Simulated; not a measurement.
**Simulated STM of 1T-CrO2, 2 layers, AB**

Aim: Tersoff-Hamann images and vacuum spectra of 1T-CrO2, 2 layers, AB.

Method: plane-wave DFT, r2SCAN-D4, built-in PAW, in the first sound run; inputs show where later runs differ.

### Step 1. Starting point

The cell holds 6 atoms: 4 O and 2 Cr. Its edges and angles: a = 2.784 Å, b = 2.784 Å, c = 45.381 Å, α = 90.0°, β = 90.0°, γ = 120.0°. Vacuum lies along c.

### Step 2. Relaxing the slab

The starting cell is a guess, so the in-plane lattice and the atoms are relaxed first, with the slab cut off from its images along the normal.

input.yaml reads:

```yaml
crystal:
  lattice:
    - [2.783753, 0.0, 0.0]
    - [-1.3918765, 2.4108008159, 0.0]
    - [0.0, 0.0, 45.3814341717]
  atoms:
    - { symbol: O, position: [0.6666666667, 0.3333333333, 0.4208769588] }
    - { symbol: Cr, position: [0.0, 0.0, 0.4444627833], spin: 3.0 }
    - { symbol: O, position: [0.3333333333, 0.6666666667, 0.4680486079] }
    - { symbol: O, position: [0.0, 0.0, 0.5319513921] }
    - { symbol: Cr, position: [0.3333333333, 0.6666666667, 0.5555372167], spin: 3.0 }
    - { symbol: O, position: [0.6666666667, 0.3333333333, 0.5791230412] }
  periodic: [true, true, false]
magnetization:
  spin_polarized: true
kpoints:
  mp_grid: { grid: [11, 11, 1] }
hamiltonian:
  xc: r2scan
  dispersion: d4
scf:
  occupations: { method: fermi_dirac, width: 0.05 }
  convergence: { dr2_threshold: 1.0e-09 }
relax:
  f_tol: 0.015
  max_steps: 90
  cell: {}
output:
  write_potential: true
  write_density: true
  volumetric_format: npy
```

On the command line:

```sh
dft run input.yaml --threads 4 --pin off --max-ram 6144MiB --backend cpu --events-out ev --progress --plain --runs-dir out
```

Numbers of over 12 decimals in the logs are rounded to 6 here.

Log:

```text
Warning: relax.cell: scf.convergence.dr2_threshold = 1e-9 eV is looser than the 2.03250875679e-10 eV advised for a relaxation that steers and ends on the stress (1e-10 eV for each atom of the cell: 6, times the square of relax.cell.stress_2d_tol = 0.05 N/m over 17.2 Å (the atoms' height at the walk's start and 5 Å past either face), 2.910e-2 GPa, over a crystal's default 0.05). What an SCF threshold leaves in a stress goes as its square root, and in the free energy as the threshold itself, and one threshold admits the most on a small cell: [figures from the program's tests cut] Set scf.convergence.dr2_threshold to 2.03250875679e-10 eV or tighter. [rest of the remark cut]
Engine: dft, aarch64-unknown-linux-gnu
Pseudopotentials: kind: paw
Pseudopotential: O, paw, valence charge 6, recommended cutoff 500 eV (meta_gga), O.paw
Pseudopotential: Cr, paw, valence charge 14, recommended cutoff 500 eV (meta_gga), Cr.paw
Functional definition: r2SCAN
  parameter k0 = 0.174
  parameter k1 = 0.065
  parameter a1 = 4.9479
  exchange = r2scan_x(k0 = k0, k1 = k1, a1 = a1)
  correlation = r2scan_c
Crystal: 6 atoms, lattice volume = 304.558 Å³
Basis set: ecut = 500 eV, 7665 PW (Γ), exchange–correlation on 96×96×1440 points (64 copies of the dense FFT grid, shifted against one another)
Bands: 35, of which v1, the nominal top of the filled ones, is band 26 counted from 1 (25 counted from 0)
Symmetry: 12 space group operations
Space group: P-3m1 (ITA 164), of the structure as read, at distance tolerance 6.7e-5 Å
Magnetic group: BNS 164.85 (UNI 1315), of the structure as read, at distance tolerance 6.7e-5 Å
k-points: 16 of 121
Non-local potential: O, projectors of the file, l = 0: 2, l = 1: 2, l = 2: 1
Non-local potential: Cr, projectors of the file, l = 0: 3, l = 1: 2, l = 2: 3, l = 3: 1
PAW form: soft (Blöchl's): semilocal exchange-correlation on the pseudo side does not see the compensation charge
PAW frozen core: O, regenerated for the run's functional (the file was generated under x = pbe(κ = 0.804, μ = 0.219515), c = pbe(β = 0.066725))
PAW frozen core: Cr, regenerated for the run's functional (the file was generated under x = pbe(κ = 0.804, μ = 0.219515), c = pbe(β = 0.066725))
PAW one-centre angular grid: O, 302 points (default); XC on 160 Gauss nodes
PAW one-centre angular grid: Cr, 590 points (default); XC on 160 Gauss nodes
Initial density: superposition of atomic densities (neutral atoms: chi_scale 0, normalization atom)
Starting moments: Σ|m| = 6 μB on 2 of 6 sites
Initial wavefunctions: pseudopotential atomic-orbital guess
Functional: x = r2scan, c = r2scan; τ floored in thin density (d = 2e-4 eV/Å³)
SCF iter   1: F=—  HF=-9049.682522 eV  |F-HF|=—  |Δ(HF+E_count)|=         —  Δρ=7.44e-2 (↑7.44e-2 ↓5.53e-2)  dr2=5.28e1  dr2_τ=6.90e-1  dr2_m=9.56e-1  M=4.000 μB ∫|m|=4.394 μB  β_m=0.90  ethr=3.10e-3  ⟨swp⟩=13.1  Hψ=7610  notcnv=0  defer=4
Mixer restart at iter 1: flushing history
preconditioner: auto → LDOS  [metal: Δε(μ)=0.039 eV  Ē_g=13.323 eV  σ=0.050 eV  W_gap=0.19  n_scr=28 (ndim 8)  ℏωp=12.8 eV  f_vac=0.771  D(μ)=5.65/eV (n_scr^D=26)]
spin=Collinear: LDOS preconditioning applied to the charge; magnetization (m = ρ↑ − ρ↓) channel mixes plain (no charge-response kernel on spin).
SCF iter   2: F=—  HF=-9044.520164 eV  |F-HF|=—  |Δ(HF+E_count)|=    5.16e0  Δρ=4.47e-2 (↑4.31e-2 ↓4.47e-2)  dr2=2.70e1  dr2_τ=8.96e-2  dr2_m=3.08e-2  M=4.000 μB ∫|m|=4.376 μB  β_m=0.30  ethr=3.10e-3  ⟨swp⟩=3.7  Hψ=2941  notcnv=0  defer=48  κ⁻¹=1.0e0(r=1)
SCF iter   3: F=—  HF=-9039.591990 eV  |F-HF|=—  |Δ(HF+E_count)|=    4.93e0  Δρ=2.61e-2 (↑2.27e-2 ↓2.61e-2)  dr2=7.60e-1  dr2_τ=5.30e-2  dr2_m=1.42e0  M=4.000 μB ∫|m|=4.289 μB  β_m=0.40  ethr=3.10e-3  ⟨swp⟩=4.6  Hψ=3454  notcnv=0  defer=48  κ⁻¹=2.8e-2(r=2)
SCF iter   4: F=—  HF=-9040.500694 eV  |F-HF|=—  |Δ(HF+E_count)|=   9.09e-1  Δρ=1.41e-2 (↑1.21e-2 ↓1.41e-2)  dr2=2.21e-1  dr2_τ=1.35e-2  dr2_m=3.93e-1  M=4.000 μB ∫|m|=4.314 μB  β_m=1.00  ethr=1.46e-3  ⟨swp⟩=3.7  Hψ=2681  notcnv=0  defer=32  κ⁻¹=1.1e-2(r=3)
SCF iter   5: F=—  HF=-9040.918469 eV  |F-HF|=—  |Δ(HF+E_count)|=         —  Δρ=1.83e-3 (↑1.83e-3 ↓1.63e-3)  dr2=8.54e-3  dr2_τ=5.05e-4  dr2_m=2.30e-3  M=4.000 μB ∫|m|=4.427 μB  β_m=1.00  ethr=4.26e-4  ⟨swp⟩=3.0  Hψ=2812  notcnv=0  defer=32  κ⁻¹=1.1e-2(r=3)
SCF iter   6: F=—  HF=-9040.929442 eV  |F-HF|=—  |Δ(HF+E_count)|=   1.10e-2  Δρ=1.09e-3 (↑1.09e-3 ↓9.83e-4)  dr2=3.45e-3  dr2_τ=1.61e-4  dr2_m=3.52e-4  M=4.000 μB ∫|m|=4.464 μB  β_m=1.00  ethr=1.64e-5  ⟨swp⟩=3.3  Hψ=2414  notcnv=0  defer=32  κ⁻¹=6.5e-5(r=4)
SCF iter   7: F=—  HF=-9040.938588 eV  |F-HF|=—  |Δ(HF+E_count)|=   9.15e-3  Δρ=3.10e-4 (↑2.75e-4 ↓3.10e-4)  dr2=2.57e-4  dr2_τ=1.49e-5  dr2_m=1.44e-5  M=4.000 μB ∫|m|=4.507 μB  β_m=1.00  ethr=6.63e-6  ⟨swp⟩=3.5  Hψ=2573  notcnv=0  defer=32  κ⁻¹=5.2e-6(r=5)
SCF iter   8: F=—  HF=-9040.940213 eV  |F-HF|=—  |Δ(HF+E_count)|=   1.63e-3  Δρ=1.41e-4 (↑1.41e-4 ↓1.16e-4)  dr2=5.24e-5  dr2_τ=3.51e-6  dr2_m=1.80e-6  M=4.000 μB ∫|m|=4.514 μB  β_m=1.00  ethr=4.95e-7  ⟨swp⟩=3.1  Hψ=2391  notcnv=0  defer=32  κ⁻¹=1.6e-6(r=6)
SCF iter   9: F=—  HF=-9040.940609 eV  |F-HF|=—  |Δ(HF+E_count)|=   3.95e-4  Δρ=4.12e-5 (↑3.10e-5 ↓4.12e-5)  dr2=5.35e-6  dr2_τ=2.85e-7  dr2_m=9.51e-7  M=4.000 μB ∫|m|=4.520 μB  β_m=1.00  ethr=1.01e-7  ⟨swp⟩=3.1  Hψ=2500  notcnv=0  defer=32  κ⁻¹=1.4e-7(r=7)
SCF iter  10: F=—  HF=-9040.940656 eV  |F-HF|=—  |Δ(HF+E_count)|=   4.79e-5  Δρ=2.75e-5 (↑2.75e-5 ↓1.89e-5)  dr2=1.53e-6  dr2_τ=1.14e-7  dr2_m=5.24e-7  M=4.000 μB ∫|m|=4.523 μB  β_m=1.00  ethr=1.03e-8  ⟨swp⟩=3.5  Hψ=2678  notcnv=0  defer=32  κ⁻¹=1.9e-8(r=8)
SCF iter  11: F=—  HF=-9040.940682 eV  |F-HF|=—  |Δ(HF+E_count)|=   2.55e-5  Δρ=1.38e-5 (↑1.38e-5 ↓9.37e-6)  dr2=3.09e-7  dr2_τ=2.50e-8  dr2_m=9.53e-8  M=4.000 μB ∫|m|=4.526 μB  β_m=1.00  ethr=2.94e-9  ⟨swp⟩=3.2  Hψ=2437  notcnv=0  defer=32  κ⁻¹=5.7e-9(r=8)
SCF iter  12: F=—  HF=-9040.940690 eV  |F-HF|=—  |Δ(HF+E_count)|=   7.66e-6  Δρ=9.04e-6 (↑9.04e-6 ↓5.54e-6)  dr2=1.29e-7  dr2_τ=7.03e-9  dr2_m=2.88e-8  M=4.000 μB ∫|m|=4.527 μB  β_m=1.00  ethr=5.94e-10  ⟨swp⟩=3.8  Hψ=2784  notcnv=0  defer=32  κ⁻¹=7.5e-8(r=8)
SCF iter  13: F=—  HF=-9040.940691 eV  |F-HF|=—  |Δ(HF+E_count)|=   1.32e-6  Δρ=5.01e-6 (↑5.01e-6 ↓4.03e-6)  dr2=5.07e-8  dr2_τ=2.78e-9  dr2_m=2.01e-9  M=4.000 μB ∫|m|=4.528 μB  β_m=1.00  ethr=2.48e-10  ⟨swp⟩=3.2  Hψ=2547  notcnv=0  defer=32  κ⁻¹=1.9e-6(r=8)
[...]
SCF iter   9: F=—  HF=-9041.459944 eV  |F-HF|=—  |Δ(HF+E_count)|=   6.74e-8  Δρ=1.58e-7 (↑1.58e-7 ↓1.39e-7)  dr2=8.58e-11  dr2_τ=8.76e-12  dr2_m=8.90e-12  M=4.000 μB ∫|m|=4.861 μB  β_m=1.00  ethr=1.95e-12  ⟨swp⟩=3.0  Hψ=2227  notcnv=0  κ⁻¹=5.0e-7(r=8)
iter 10 met the thresholds in force, and the SCF goes on: an eigenvalue changes by 4.44 meV, over its tolerance of 1.04 meV (output.eigenvalues, Limitations)
SCF iter  10: F=-9041.459944 eV  HF=-9041.459944 eV  |F-HF|=6.98e-9  |Δ(HF+E_count)|=   5.16e-9  Δρ=8.31e-8 (↑7.62e-8 ↓8.31e-8)  dr2=6.24e-11  dr2_τ=2.02e-12  dr2_m=7.43e-13  M=4.000 μB ∫|m|=4.861 μB  β_m=1.00  ethr=1.00e-12  ⟨swp⟩=17.2  Hψ=7950  notcnv=0  κ⁻¹=3.1e-7(r=8)
iter 11 met the thresholds in force, and the SCF goes on: an eigenvalue changes by 3.46 meV, over its tolerance of 1.02 meV (output.eigenvalues, Limitations)
SCF iter  11: F=-9041.459944 eV  HF=-9041.459944 eV  |F-HF|=3.76e-9  |Δ(HF+E_count)|=   3.33e-9  Δρ=5.08e-8 (↑5.08e-8 ↓4.33e-8)  dr2=2.55e-11  dr2_τ=4.21e-13  dr2_m=1.61e-13  M=4.000 μB ∫|m|=4.861 μB  β_m=1.00  ethr=1.00e-12  ⟨swp⟩=9.4  Hψ=6062  notcnv=0
Mixer restart at iter 11: flushing history
SCF iter  12: F=-9041.459944 eV  HF=-9041.459944 eV  |F-HF|=6.37e-11  |Δ(HF+E_count)|=   3.58e-9  Δρ=4.95e-8 (↑4.95e-8 ↓3.46e-8)  dr2=3.48e-11  dr2_τ=3.40e-13  dr2_m=2.34e-13  M=4.000 μB ∫|m|=4.861 μB  ethr=1.00e-12  ⟨swp⟩=11.8  Hψ=6508  notcnv=0
WARN: dispersion: an atom stands within reach of a switch of its C6 between two reference coordination numbers of its element: through that C6 alone, e_disp changes by 0.025 eV or more while the distances to its neighbours run over a stretch of 0.05 Å that contains this geometry (sites counted from 0 in the run's list of atoms or, in a supercell that it derives, in that cell's: here a list of 6) — site 1 (Cr): coordination number 7.737 (about 7.25 to 8.23 with every neighbour 0.05 Å farther or nearer), switch near 7.346 between the references 9.593 (weight 1.00) and 5.099 (weight 0.00), e_disp changing by some 0.05 eV; [rest of the remark cut]
SCF 8 converged in 12 iterations: F = -9041.459944 eV  dr2 = 3.48e-11
relax step   8: F+E_penalty+E_count = -9041.45994390 eV  Δ(F+E_penalty+E_count) = -3.564e-3 eV  max|allowed force component| = 5.388e-4 eV/Å  Δτ_max = 0.0000 Å  P = +0.000 N/m  Ω = 324.900 Å³  fix = [c, alpha, beta]  reactions: c +0.000 N/m  stress off target by 3.71e-4 N/m on what of the cell is left free  SCF on the basis re-selected at this cell (its energy is not comparable with the rows above)  (12 SCF iters)
basis re-selected at this cell: Δ(F+E_penalty+E_count) = -3.564e-3 eV, ΔP = -0.003 N/m vs the last step (what re-selecting the basis moved, of the pressure what is left beyond the Pulay correction that the steps carried, after the strain that the cell walked since its last selection, with what the two solves' SCF thresholds leave and, on support functions, any second-order correction that the steps lacked; it is no m [...]
WARN: The output density's exchange-correlation potential varies sharply where the density is thin. Do not read a vacuum level from v_tot or v_xc, or from such a field of the output density. On a cell that repeats whose density bears no net charge and no dipole along the vacuum's axis use v_es (v_loc + v_h of the components); under efield.dipole_correction with no amplitude use v_es + v_field, which holds any externa [...]
an SCF from antiferromagnetic starting moments (0.00, -3.00, 0.00, 0.00, 3.00, 0.00 Bohr magnetons, atom by atom) was not made, so that it is not known whether that order lies lower: the deck asks for what bars it, or types moments that do (magnetization.spin_polarized, in the input reference, names some of the keys), or the run goes by scf.lower_state_search: light, the default, which as a rule tries one only behind [...]
SCF converged after 12 iterations
Stability not checked: this state was not tested for a lower state beside it, because the mixer in use, unlike msr1, does not test its closes by its own steps (another_mixer; see scf.mixing.algorithm and scf.lower_state_search)
an eigenvalue changed by more than its tolerance at an iteration that met the thresholds in force, so the SCF went on 2 times, its first undamped step at iteration 11: the last check found none over its tolerance
Magnetization: 4.0000 μB (28.0000 up, 24.0000 down)
Absolute magnetization: 4.8615 μB (∫|ρ↑−ρ↓|, with the PAW one-centre terms)
Spin contamination: 0.1627 ħ² per cell (⟨S²⟩ above its minimum at these occupations)
Per-site moments (μB) at R_I (Å): [(-0.091367, 0.786462), (1.830083, 0.786079), (-0.097222, 0.786079), (-0.097222, 0.786079), (1.830083, 0.786079), (-0.091367, 0.786462)]
Free energy (F): -9041.459944 eV
Harris-Foulkes:  -9041.459944 eV  (|F-HF|=6.37e-11)
Internal energy: -9041.429826 eV  (E = F + TS)
E sigma→0 (E₀):  -9041.444885 eV
Entropy (-TS):   -0.030118 eV (-5.020 meV/atom)
Fermi energy:    -7.527381 eV
--- Per-component energies (eV) ---
  E_band       = -1480.622606
  E_kinetic    = 1382.820011
  E_local      = -300949.803973  (includes V_loc(G=0)·N_el)
  E_nonlocal   = 345.178510
  E_hartree    = 149569.896761
  E_xc         = -566.499917
  E_vxc        = -819.632900  (∫ρ·V_xc dr)
  E_paw        = -3040.089925  (= ΣΔE_a)
  E_vpaw       = -631.405461  (= ΣTr[D̂ρ^β])
  E_aug_tail   = 0.004674  (compensation charges beyond the density's cutoff)
  E_vtau       = 52.422569  (kinetic-family band-sum trace: ∫τ·v_τ [+ j·A + Jᵃ·Aᵃ] dr)
  E_ewald      = 144218.113435
  E_disp       = -0.376983  (pairwise vdW)
  E_core_change = -0.672418  (= ΣΔE_core)
  E_smearing   = -0.030118  (= −TS)
  E_closure    = -0.000000  (closes the sum)
  Σ components = -9041.459944   (vs F -9041.459944, Δ=0.00e0)
--- Forces (eV/Å), atoms counted from 1 ---
  atom   1  O      0.00000000     0.00000000     0.00046764
  atom   2  Cr    -0.00000000    -0.00000000    -0.00006400
  atom   3  O      0.00000000    -0.00000000    -0.00053881
  atom   4  O      0.00000000     0.00000000     0.00053881
  atom   5  Cr     0.00000000     0.00000000     0.00006400
  atom   6  O     -0.00000000    -0.00000000    -0.00046764
  max |Σ_I F_I| component: 1.85e-17 eV/Å
--- 2D stress c σ (N/m, compression-positive) ---
        0.000371      -0.000000      -0.000000
       -0.000000       0.000371      -0.000000
       -0.000000      -0.000000       0.000000
  P = ½ c Tr σ = 0.0004 N/m
--- Band table (eV; the first three rows and the last of 32) ---
  k-point 0 ↑: bands = [... 22 lower, -8.9956, -8.9761, -8.9727, -8.9727, -8.9646, -8.9646, -6.7055, -6.6238, ... 5 higher]
  k-point 1 ↑: bands = [... 22 lower, -9.4992, -8.8847, -8.4909, -8.4056, -8.3769, -8.3509, -6.7226, -6.6256, ... 5 higher]
  k-point 2 ↑: bands = [... 22 lower, -9.0992, -8.7673, -8.2214, -8.0325, -7.9432, -7.9150, -6.8357, -6.7282, ... 5 higher]
  k-point 15 ↓: bands = [... 22 lower, -10.3163, -10.0654, -5.3179, -5.2799, -4.3668, -4.3512, -4.2703, -4.2627, ... 5 higher]
  the weakly bound empty levels are not read free of the cell's end (no_gap_told)
--- Relaxed structure (7 steps of the walk, 6 accepted, 1 SCFs on fresh bases) ---
  F+E_penalty+E_count = -9041.45994390 eV   max|allowed force component| = 5.388e-4 eV/Å   (the final SCF, on the basis selected at the relaxed cell)
  cell:  # Å, volume = 324.9005 Å³
    - [2.875218, 0.0, 0]
    - [-1.437609, 2.490012, 0]
    - [0, 0, 45.3814341717]
  atoms:
    - { symbol: O, position: [0.666667, 0.333333, 0.430498] }
    - { symbol: Cr, position: [2.3336077206832545e-18, 4.66721544136651e-18, 0.451162] }
    - { symbol: O, position: [0.333333, 0.666667, 0.471785] }
    - { symbol: O, position: [-1.3014087671505816e-18, -2.6028175343004087e-18, 0.528215] }
    - { symbol: Cr, position: [0.333333, 0.666667, 0.548838] }
    - { symbol: O, position: [0.666667, 0.333333, 0.569502] }
```

Run time: 2.5 min. Hardware: 4 threads of Arm Neoverse V2, shared host; peak memory 1.8 GiB.

Step by step:

| step | energy less that of the first step (eV) | largest force component (eV/Å) | volume (Å³) |
| --- | --- | --- | --- |
| 1 | 0.0000 | 1.7828 | 304.56 |
| 2 | -0.4575 | 0.6001 | 321.29 |
| 3 | -0.5137 | 0.0608 | 324.60 |
| 4 | -0.5121 | 0.0670 | 324.82 |
| 5 | -0.5146 | 0.0445 | 323.18 |
| 6 | -0.5157 | 0.0040 | 324.75 |
| 7 | -0.5157 | 0.0003 | 324.90 |
| 8* | -0.5193 | 0.0005 | 324.90 |

Relaxation steps marked * repeat the geometry before them on a plane-wave basis chosen anew for their cell, so energy and pressure can jump there. Relaxation step 4 was tried and not accepted.

Forces are held to the 12 operations that the run works with; a distortion that breaks them can't arise in this run.

| cell as run | before | after | change |
| --- | --- | --- | --- |
| a (Å) | 2.784 | 2.875 | +3.3 % |
| b (Å) | 2.784 | 2.875 | +3.3 % |

The atoms that moved most (Å, along periodic axes as changes of fractional coordinates times the final cell, across vacuum about the mean position):

| atom | dx | dy | dz | length |
| --- | --- | --- | --- | --- |
| O1 | 0.000 | 0.000 | 0.437 | 0.437 |
| O6 | 0.000 | 0.000 | -0.437 | 0.437 |
| Cr5 | 0.000 | 0.000 | -0.304 | 0.304 |
| Cr2 | 0.000 | 0.000 | 0.304 | 0.304 |
| O4 | 0.000 | 0.000 | -0.170 | 0.170 |
| O3 | 0.000 | 0.000 | 0.170 | 0.170 |

The relaxed structure:

```xyz
6
Lattice="2.8752 0.0000 0.0000 -1.4376 2.4900 0.0000 0.0000 0.0000 45.3814" Properties=species:S:1:pos:R:3
O     1.4376    0.8300   19.5366
Cr    0.0000    0.0000   20.4744
O     0.0000    1.6600   21.4103
O     0.0000    0.0000   23.9712
Cr    0.0000    1.6600   24.9070
O     1.4376    0.8300   25.8448
```

This step gave:

| Quantity | Value |
| --- | --- |
| energy at zero smearing | -9041.4449 eV |
| total moment | 4.000 μB |
| site moments | -0.09137, 1.830, -0.09722, -0.09722, 1.830, -0.09137 μB |

Site moment by atom:

| atom | site moment (μB) |
| --- | --- |
| O1 | -0.09 |
| Cr2 | 1.83 |
| O3 | -0.10 |
| O4 | -0.10 |
| Cr5 | 1.83 |
| O6 | -0.09 |

The lattice constant a goes from 2.784 to 2.875 Å.

(Continued in part 2 of 3.)

[Logs are printed without paths, hosts, clocks, repeated set-up lines and the standing remarks that a program may print on its own settings, such as how far it seeks lower states.]

[Hosts, paths, dates, database ids (printed as entryN), source tags and the programs' standing remarks are cut or masked in the printed files.]
